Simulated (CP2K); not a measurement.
# Core excitations of urea, part 3 of 3

Aim: the absorption lines of gas-phase urea (O K and C K edges), atom by atom, and how they depend on functional, basis and the core-level correction.

CP2K 2026.2; core excitations of urea by linear-response TDDFT with core-valence separation.

So far. Step 8 (Another functional, C K edge): For C2 the rule picks another line of the list in the two runs, so no shift is given. Step 9 (Another basis, O K edge): Against PBEh(45%) in aug-cc-pVDZ, the leading line moves by +0.06 eV, to 528.10 eV. The next line of O4 over the strength cut lies 4.07 eV higher, against 2.87.

## Step 10: Another basis, C K edge

Level of this step: core excitations by linear-response TDDFT with core-valence separation, all-electron GAPW, PBEh(45%) (CP2K).

Changed: basis from aug-cc-pVDZ to 6-31G*. The orbitals of the earlier run with this functional and basis are copied in, so most of the SCF is skipped.

run.inp

```
&GLOBAL
  PROJECT mol
  RUN_TYPE ENERGY
  PRINT_LEVEL LOW
  PREFERRED_DIAG_LIBRARY SCALAPACK
&END GLOBAL
&FORCE_EVAL
  &DFT
    BASIS_SET_FILE_NAME EMSL_BASIS_SETS
    POTENTIAL_FILE_NAME POTENTIAL
    AUTO_BASIS RI_XAS MEDIUM
    CHARGE 0
    &MGRID
      CUTOFF 300
      REL_CUTOFF 50
      NGRIDS 5
    &END MGRID
    &QS
      METHOD GAPW
    &END QS
    &POISSON
      PERIODIC NONE
      PSOLVER WAVELET
    &END POISSON
    &SCF
      SCF_GUESS RESTART
      EPS_SCF 1.0E-07
      MAX_SCF 60
    &END SCF
    &XC
      &XC_FUNCTIONAL
        &HYB_GGA_XC_PBEH
          _BETA 0.45
        &END HYB_GGA_XC_PBEH
      &END XC_FUNCTIONAL
      &HF
        FRACTION 0.45
        &MEMORY
          MAX_MEMORY 3000
        &END MEMORY
      &END HF
    &END XC
    &XAS_TDP
      &DONOR_STATES
        DEFINE_EXCITED BY_INDEX
        ATOM_LIST 2
        STATE_TYPES 1s
        N_SEARCH 4
        LOCALIZE
      &END DONOR_STATES
      TAMM_DANCOFF T
      N_EXCITED 30
      GRID C 150 200
      &KERNEL
        RI_REGION 3
        &XC_FUNCTIONAL
          &HYB_GGA_XC_PBEH
            _BETA 0.45
          &END HYB_GGA_XC_PBEH
        &END XC_FUNCTIONAL
        &EXACT_EXCHANGE
          FRACTION 0.45
        &END EXACT_EXCHANGE
      &END KERNEL
    &END XAS_TDP
    &LOCALIZE
    &END LOCALIZE
  &END DFT
  &SUBSYS
    &CELL
      ABC 12 12 12
      PERIODIC NONE
    &END CELL
    &TOPOLOGY
      &CENTER_COORDINATES
      &END CENTER_COORDINATES
    &END TOPOLOGY
    &COORD
      N     0.960771   -0.175346    0.691949
      C     0.094750    0.455763   -0.197687
      N    -1.053646   -0.271354   -0.496850
      O     0.322920    1.565492   -0.681050
      H     0.968995   -1.190276    0.719904
      H     1.878069    0.257325    0.728868
      H    -1.765462    0.283788   -0.960289
      H    -1.406397   -0.925392    0.195154
    &END COORD
    &KIND N
      BASIS_SET 6-31G*
      POTENTIAL ALL
    &END KIND
    &KIND C
      BASIS_SET 6-31G*
      POTENTIAL ALL
    &END KIND
    &KIND O
      BASIS_SET 6-31G*
      POTENTIAL ALL
    &END KIND
    &KIND H
      BASIS_SET 6-31G*
      POTENTIAL ALL
    &END KIND
  &END SUBSYS
&END FORCE_EVAL
```

Run with:

```bash
> OMP_NUM_THREADS=2 cp2k.psmp -i run.inp -o run.out
```

Numbers of over 12 decimals in the logs are rounded to 6 here.

The log of the run:

```text
 [... SCF ...]
 Total energy:                                              -225.016257
 [...]
  # Start of calculations for donor state of type 1s for atom   2 of kind C
    The following localized MO(s) have been associated with the donor state(s)
    based on the overlap with the components of a minimal STO basis:
                                             Spin   MO index     overlap(sum)
                                                1          4          1.00039
    The next best overlap for spin 1 is 0.00000 for MO with index    1
    Mulliken population analysis retricted to the associated MO(s) yields:
                                                  Spin  MO index     charge
                                                     1         4      1.001
    Calculations done:
    First singlet XAS excitation energy (eV):                284.547361
  !===========================================================================!
  !     End of TDDFPT driven X-rays absorption spectroscopy calculations      !
  !===========================================================================!
 ENERGY| Total FORCE_EVAL ( QS ) energy [hartree]           -225.016257
```

The job ended after 5.6 s (2 threads of Arm Neoverse V1, shared host; peak memory 1 GiB).

Against PBEh(45%) in aug-cc-pVDZ, the leading line moves by +0.23 eV, to 284.55 eV. The next line of C2 over the strength cut lies 5.91 eV higher, against 4.13.

```csv
atom,energy (eV),states,"strength, one atom"
C2 (bonded to 2 N and O),284.55,1,0.0815
,290.46,1,0.0089
,290.48,1,0.0232
,291.44,1,0.0055
```

## Step 11: Full TDDFT, O K edge

Changed: the Tamm–Dancoff approximation dropped. The orbitals of the earlier run with this functional and basis are copied in, so most of the SCF is skipped.

run.inp

```
&GLOBAL
  PROJECT mol
  RUN_TYPE ENERGY
  PRINT_LEVEL LOW
  PREFERRED_DIAG_LIBRARY SCALAPACK
&END GLOBAL
&FORCE_EVAL
  &DFT
    BASIS_SET_FILE_NAME EMSL_BASIS_SETS
    POTENTIAL_FILE_NAME POTENTIAL
    AUTO_BASIS RI_XAS MEDIUM
    CHARGE 0
    &MGRID
      CUTOFF 300
      REL_CUTOFF 50
      NGRIDS 5
    &END MGRID
    &QS
      METHOD GAPW
    &END QS
    &POISSON
      PERIODIC NONE
      PSOLVER WAVELET
    &END POISSON
    &SCF
      SCF_GUESS RESTART
      EPS_SCF 1.0E-07
      MAX_SCF 60
    &END SCF
    &XC
      &XC_FUNCTIONAL
        &HYB_GGA_XC_PBEH
          _BETA 0.45
        &END HYB_GGA_XC_PBEH
      &END XC_FUNCTIONAL
      &HF
        FRACTION 0.45
        &MEMORY
          MAX_MEMORY 3000
        &END MEMORY
      &END HF
    &END XC
    &XAS_TDP
      &DONOR_STATES
        DEFINE_EXCITED BY_INDEX
        ATOM_LIST 4
        STATE_TYPES 1s
        N_SEARCH 4
        LOCALIZE
      &END DONOR_STATES
      TAMM_DANCOFF F
      N_EXCITED 30
      GRID O 150 200
      &KERNEL
        RI_REGION 3
        &XC_FUNCTIONAL
          &HYB_GGA_XC_PBEH
            _BETA 0.45
          &END HYB_GGA_XC_PBEH
        &END XC_FUNCTIONAL
        &EXACT_EXCHANGE
          FRACTION 0.45
        &END EXACT_EXCHANGE
      &END KERNEL
    &END XAS_TDP
    &LOCALIZE
    &END LOCALIZE
  &END DFT
  &SUBSYS
    &CELL
      ABC 12 12 12
      PERIODIC NONE
    &END CELL
    &TOPOLOGY
      &CENTER_COORDINATES
      &END CENTER_COORDINATES
    &END TOPOLOGY
    &COORD
      N     0.960771   -0.175346    0.691949
      C     0.094750    0.455763   -0.197687
      N    -1.053646   -0.271354   -0.496850
      O     0.322920    1.565492   -0.681050
      H     0.968995   -1.190276    0.719904
      H     1.878069    0.257325    0.728868
      H    -1.765462    0.283788   -0.960289
      H    -1.406397   -0.925392    0.195154
    &END COORD
    &KIND N
      BASIS_SET aug-cc-pVDZ
      POTENTIAL ALL
    &END KIND
    &KIND C
      BASIS_SET aug-cc-pVDZ
      POTENTIAL ALL
    &END KIND
    &KIND O
      BASIS_SET aug-cc-pVDZ
      POTENTIAL ALL
    &END KIND
    &KIND H
      BASIS_SET aug-cc-pVDZ
      POTENTIAL ALL
    &END KIND
  &END SUBSYS
&END FORCE_EVAL
```

The log of the run:

```text
 [... SCF ...]
 Total energy:                                              -225.069341
 [...]
  # Start of calculations for donor state of type 1s for atom   4 of kind O
    The following localized MO(s) have been associated with the donor state(s)
    based on the overlap with the components of a minimal STO basis:
                                             Spin   MO index     overlap(sum)
                                                1          1          0.99659
    The next best overlap for spin 1 is 0.00000 for MO with index    1
    Mulliken population analysis retricted to the associated MO(s) yields:
                                                  Spin  MO index     charge
                                                     1         1      0.997
    Calculations done:
    First singlet XAS excitation energy (eV):                528.041421
  !===========================================================================!
  !     End of TDDFPT driven X-rays absorption spectroscopy calculations      !
  !===========================================================================!
 ENERGY| Total FORCE_EVAL ( QS ) energy [hartree]           -225.069341
```

Elapsed: 12 s, on 2 threads; peak memory 1.2 GiB; 18 s of CPU time.

Against PBEh(45%) in aug-cc-pVDZ, the leading lines stay where they were.

## Step 12: The O K edge level by level

```
           level  exact exchange (%)  O4 (eV)
       PBEh(45%)                  45   528.04
       PBEh(60%)                  60   533.90
PBEh(45%) + GW2X                  45   532.88
```

Leading lines.

## Step 13: The C K edge level by level

| level | exact exchange (%) | C2 (eV) |
| --- | --- | --- |
| PBE | 0 | 273.02* |
| PBEh(45%) | 45 | 284.32 |
| PBEh(45%) + GW2X | 45 | 291.00 |

Leading lines; a star marks one with a weaker line over the strength cut below it.

## Step 14: Summary of results

```
O 1s ionisation energy, PBEh(45%) + GW2X  : O4 536.83 eV
C 1s ionisation energy, PBEh(45%) + GW2X  : C2 296.36 eV
O K edge, leading lines, PBEh(45%) + GW2X : O4 532.88 eV
C K edge, leading lines, PBEh(45%) + GW2X : C2 291.00 eV
```

What this shows: At the O K edge the leading line of O4 moves from 528.0 eV (PBEh(45%)) to 533.9 eV (PBEh(60%)); with GW2X it lies at 532.9 eV (PBEh(45%)). Lines are vertical, at one geometry, with no vibrational structure. GW2X ionisation energies and lines can be off by 1 to 2 eV either way, and a good line position may hide errors that cancel. These values hold no scalar relativity, about 0.4 eV for O 1s. Rydberg lines, and the discretised continuum above threshold, depend on the basis and the box.

[Banner, clock and machine lines of the logs are left out without a mark of their own.]

[Logs are printed without paths, hosts, clocks, repeated set-up lines and the standing remarks that a program may print on its own settings, such as how far it seeks lower states.]

[Hosts, paths, dates, database ids (printed as entryN), source tags and the programs' standing remarks are cut or masked in the printed files.]
